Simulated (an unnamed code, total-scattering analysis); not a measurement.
# amorphous 60GeTe-40Sb2Te3 (mol %): run and scatter

Aim: the structure of amorphous 60GeTe-40Sb2Te3 (mol %) at 300 K, and the X-ray and neutron patterns it would give.

Method: ab initio molecular dynamics with the unnamed code (PBE, plane waves, PAW set soft_1, Langevin thermostat, no spin, fixed volume). Composition: Ge 18.8, Sb 25.0, Te 56.2 atom %; 64 atoms. The average runs over 2.97 ps of 64 atoms, so shells between rare elements are rough. Mean temperature 305 K, largest m.s.d. 0.27 Å², energy drift -4 meV an atom (last third less first, no steady trend), Langevin friction 10 ps⁻¹; the first quarter of the run is discarded. Preparation: atoms packed at random with minimum distances, then 2.5 ps at 1600 K, 2.4 ps at 990 K and 2.5 ps at 530 K with a cheaper basis and a friction of 10 ps⁻¹ (mean temperature of the first stage 1604 K), too short to forget the start in full. So short a stretch relaxes bonds and nearest shells but still remembers its start.

## The run

The step of 2.625 fs has to resolve the fastest vibration, that of the lightest atoms and stiffest bonds. The volume is fixed, since the run is too short for a cell to find its own; the mean pressure then hints how far the functional is from its own density, with errors up to a few GPa from cell size, k-points and loose SCF steps (the program warns of the last). One k-point, Γ, is the usual economy for a cell of this size. Smeared occupations keep the forces smooth should levels come near the Fermi energy. A Langevin thermostat samples the right structure once equilibrated, but its friction lowers diffusion.

input.yaml:

```yaml
crystal:
  lattice:
    - [12.852, 0.0, 0.0]
    - [0.0, 12.852, 0.0]
    - [0.0, 0.0, 12.852]
  atoms:
    - { symbol: Ge, position: [0.54962, 0.66677, 0.1749] }
    - { symbol: Ge, position: [0.62677, 0.30694, 0.49112] }
    - { symbol: Ge, position: [0.84953, 0.35065, 0.1358] }
    - { symbol: Ge, position: [0.07982, 0.8425, 0.7255] }
[... 58 atom lines left out ...]
    - { symbol: Te, position: [0.41507, 0.52538, 0.68521] }
    - { symbol: Te, position: [0.29632, 0.72566, 0.30458] }
kpoints:
  mp_grid: { grid: [1, 1, 1] }
scf:
  occupations: { method: fermi_dirac, width: 0.0259 }
hamiltonian:
  xc: pbe
  pseudopotentials: { kind: paw, paw: { folder: soft_1 } }
output:
  forces: true
  stress: true
md:
  timestep: 2.625
  n_steps: 1500
  ensemble: nvt_langevin
  temperature: 300.0
  initial_velocities: maxwell_boltzmann
  seed: 7
```

```console
$ dft run input.yaml --threads 16 --pin off --max-ram 32768MiB --backend cuda --events-out ev --progress --plain --runs-dir out --max-vram 52GiB
```

```text
Warning: md: disabling space-group detection — thermal motion breaks the input geometry's symmetry, so no spatial operation reduces the k-mesh or symmetrises the density; time reversal is kept, so that k and −k are [...]
Warning: output.stress: scf.convergence.dr2_threshold = 6.4e-8 eV (the default of an md: trajectory) is looser than the 6.4e-9 eV advised for a printed stress (1e-10 eV for each atom of the cell: 64). What an SCF [...]
Engine: dft, aarch64-unknown-linux-gnu
Pseudopotential: Ge, paw, valence charge 14, recommended cutoff 420 eV (normal), soft_1/Ge.paw
Pseudopotential: Sb, paw, valence charge 15, recommended cutoff 420 eV (normal), soft_1/Sb.paw
Pseudopotential: Te, paw, valence charge 16, recommended cutoff 420 eV (normal), soft_1/Te.paw
Functional definition: PBE
Crystal: 64 atoms, lattice volume = 2122.815 Å³
Basis set: ecut = 420 eV, 41755 PW (Γ), exchange–correlation on 180×180×180 points (8 copies of the dense FFT grid, shifted against one another)
Bands: 591, of which v1, the nominal top of the filled ones, is band 492 counted from 1 (491 counted from 0)
k-points: 1
[... other set-up lines, SCF lines and steps between those shown are left out ...]
md step     0: t =     0.00 fs  T =   295.3 K  F+E_penalty+E_count = -406569.66254916 eV  E_kin = 2.443014 eV  P_inst = 1.1063 GPa  (10 SCF iters)
md step     1: t =     2.62 fs  T =   307.9 K  F+E_penalty+E_count = -406569.67856513 eV  E_kin = 2.547367 eV  P_inst = 1.1105 GPa  (6 SCF iters)
md step    60: t =   157.50 fs  T =   344.9 K  F+E_penalty+E_count = -406571.16165587 eV  E_kin = 2.853213 eV  P_inst = 0.3938 GPa  (9 SCF iters)
md step   120: t =   315.00 fs  T =   292.7 K  F+E_penalty+E_count = -406571.09076764 eV  E_kin = 2.421620 eV  P_inst = 0.7902 GPa  (8 SCF iters)
md step   180: t =   472.50 fs  T =   281.3 K  F+E_penalty+E_count = -406571.47992291 eV  E_kin = 2.327227 eV  P_inst = 0.5551 GPa  (8 SCF iters)
md step   240: t =   630.00 fs  T =   393.4 K  F+E_penalty+E_count = -406572.06749590 eV  E_kin = 3.254358 eV  P_inst = 0.3696 GPa  (8 SCF iters)
md step   360: t =   945.00 fs  T =   286.4 K  F+E_penalty+E_count = -406571.74105520 eV  E_kin = 2.369118 eV  P_inst = 0.5628 GPa  (9 SCF iters)
md step   480: t =  1260.00 fs  T =   253.8 K  F+E_penalty+E_count = -406571.69880487 eV  E_kin = 2.099823 eV  P_inst = 0.5322 GPa  (8 SCF iters)
md step   600: t =  1575.00 fs  T =   347.2 K  F+E_penalty+E_count = -406572.30622573 eV  E_kin = 2.872226 eV  P_inst = 0.7747 GPa  (8 SCF iters)
md step   720: t =  1890.00 fs  T =   304.6 K  F+E_penalty+E_count = -406572.36682164 eV  E_kin = 2.520167 eV  P_inst = 0.7017 GPa  (8 SCF iters)
md step   840: t =  2205.00 fs  T =   374.1 K  F+E_penalty+E_count = -406572.40083217 eV  E_kin = 3.094985 eV  P_inst = 0.9916 GPa  (8 SCF iters)
md step   960: t =  2520.00 fs  T =   335.6 K  F+E_penalty+E_count = -406572.46671026 eV  E_kin = 2.775933 eV  P_inst = 0.3094 GPa  (8 SCF iters)
md step  1080: t =  2835.00 fs  T =   303.7 K  F+E_penalty+E_count = -406572.20049964 eV  E_kin = 2.512431 eV  P_inst = 0.6786 GPa  (7 SCF iters)
md step  1200: t =  3150.00 fs  T =   334.8 K  F+E_penalty+E_count = -406572.17890761 eV  E_kin = 2.769270 eV  P_inst = 0.8715 GPa  (8 SCF iters)
md step  1320: t =  3465.00 fs  T =   350.9 K  F+E_penalty+E_count = -406572.56008495 eV  E_kin = 2.903168 eV  P_inst = 0.8291 GPa  (8 SCF iters)
md step  1440: t =  3780.00 fs  T =   333.4 K  F+E_penalty+E_count = -406572.67457786 eV  E_kin = 2.758411 eV  P_inst = 0.9498 GPa  (8 SCF iters)
md step  1500: t =  3937.50 fs  T =   312.7 K  F+E_penalty+E_count = -406572.57750344 eV  E_kin = 2.586916 eV  P_inst = 0.5875 GPa  (8 SCF iters)
[... last step's energies and forces left out ...]
--- MD trajectory: 1500 steps, t = 0.0 → 3937.5 fs ---
  final state: T = 312.7 K   F+E_penalty+E_count = -406572.57750344 eV   E_kin = 2.586916 eV
```

It took 14 min on 1 × NVIDIA GB200 with 16 threads of Arm Neoverse V2 (shared host), peak memory 1.7 GiB.

## Analysis

S(Q) is the Faber–Ziman total, Σ ci cj fi fj (Sij − 1)/⟨f⟩² + 1. Below 4 Å⁻¹ the partials are summed on the cell's own reciprocal vectors (from 0.49 Å⁻¹) and folded with a Gaussian of σ = 0.11 Å⁻¹; above it they are transforms of g(r) out to 8.7 Å, tapered over the last 40 %. The fold lowers sharp peaks, and with so few vectors their positions are good to about 0.1 Å⁻¹. X-rays take neutral-atom form factors, neutrons coherent lengths (Ge 8.185, Sb 5.57, Te 5.68 fm). G(r) = 4πrρ₀[g(r) − 1] carries the resolution of a Lorch-windowed transform up to 20 Å⁻¹. The patterns are simulated, not measured. Spin–orbit coupling is left out. The cell is small: beyond half the box only the part of each shell inside it is counted, and low-Q values rest on few vectors. It is averaged over 126 frames.

| T (K) | state | density (g/cm³) | first clear X-ray maximum (Å⁻¹) | its height (X-ray) | first clear neutron maximum (Å⁻¹) | its height (neutron) | Te–Te (Å) | Te around Te | Ge–Te (Å) | held | D over the elements, rough (10⁻⁹ m²/s) |
| --- | --- | --- | --- | --- | --- | --- | --- | --- | --- | --- | --- |
| 300 | rigid | 5.799 | 2.00 | 1.85 | 2.01 | 1.80 | 3.03 | 2.16 | 2.81 | volume, 0.7 GPa mean | - |

neutron S(Q):

```tsv
Q (Å⁻¹)	300 K
0.8	0.11
1.1	0.20
1.4	0.22
1.7	0.50
2.0	1.79
2.3	1.00
2.6	0.92
2.9	1.28
3.2	1.19
3.5	0.84
3.8	0.70
4.1	0.88
4.4	1.12
4.7	1.16
5.0	1.11
5.3	1.02
5.6	0.90
5.9	0.90
6.2	0.99
6.5	1.02
6.8	1.02
7.1	1.04
7.4	1.04
7.7	1.00
8.0	0.97
8.3	0.96
8.6	0.97
8.9	1.00
```

At 300 K the maxima of S(Q), Q in Å⁻¹ (height), are X-ray: 2.00 (1.85), 2.82 (1.27), 3.20 (1.19), 4.51 (1.18); neutron: 2.01 (1.80), 2.84 (1.33), 4.60 (1.16), 7.25 (1.04). Its shells:

```csv
pair,first peak (Å),g there,first minimum (Å),g there,neighbours,X-ray weight (f = Z),neutron weight
Ge–Ge,2.58,2.5,3.14,0.06,0.3,0.02,0.06
Ge–Sb,2.77,1.9,3.26,0.32,"0.5 Sb per Ge, 0.3 Ge per Sb",0.07,0.11
Ge–Te,2.81,5.0,3.58,0.70,"4.1 Te per Ge, 1.4 Ge per Te",0.15,0.26
Sb–Te,2.89,3.1,3.70,0.63,"3.2 Te per Sb, 1.4 Sb per Te",0.32,0.24
Sb–Sb,2.90,5.0,3.58,1.01,1.5,0.07,0.05
Te–Te,3.03,1.5,3.66,0.89,2.2,0.37,0.27
```

Bonded neighbours (only these pairs count: cutoffs Ge–Te 3.58 Å, Sb–Te 3.7 Å): Ge: 2 6.7 %, 3 16 %, 4 37 %, 5 37 %, 6 3.3 %; Sb: 0 6.2 %, 1 3.8 %, 2 17 %, 3 30 %, 4 26 %, 5 15 %, 6 2.9 %; Te: 1 5.4 %, 2 38 %, 3 31 %, 4 23 %, 5 3.0 %. For Ge–Te and Sb–Te g doesn't fall to zero at the cutoff, so those shares hang on where it is put. Te–Ge–Te peak at 92°, Te–Sb–Te peak at 88° and Ge–Te–Ge peak at 82°. These counts come from 15 frames.

The tapered transform alone would put 1.40 at the neutron maximum of 2.01 Å⁻¹, where the reciprocal vectors give 1.80: a cut in r lowers sharp peaks, which is why the direct sum is used there.

**Reading.** The first Te–Te shell holds 2.2 Te at 3.03 Å, with no empty gap behind it. The first Ge–Te shell holds 4.1 Te at 2.81 Å, with no empty gap behind it. Besides Ge–Te (2.81 Å) and Sb–Te (2.89 Å) there are bonds within one sublattice: Ge–Ge at 2.58 Å (0.3 Ge per Ge), Ge–Sb at 2.77 Å (0.5 Sb per Ge) and Sb–Sb at 2.90 Å (1.5 Sb per Sb). They come from an excess of an element or from broken chemical order, which a quench of picoseconds from a random start overstates. The weights that differ most between the probes (X-ray, neutron): Ge–Te 0.15 and 0.26, Te–Te 0.37 and 0.27 and Sb–Te 0.32 and 0.24. It is one small sample quenched within picoseconds, so it is less relaxed than a real glass or film.

[Logs are printed without paths, hosts, clocks, repeated set-up lines and the standing remarks that a program may print on its own settings, such as how far it seeks lower states.]
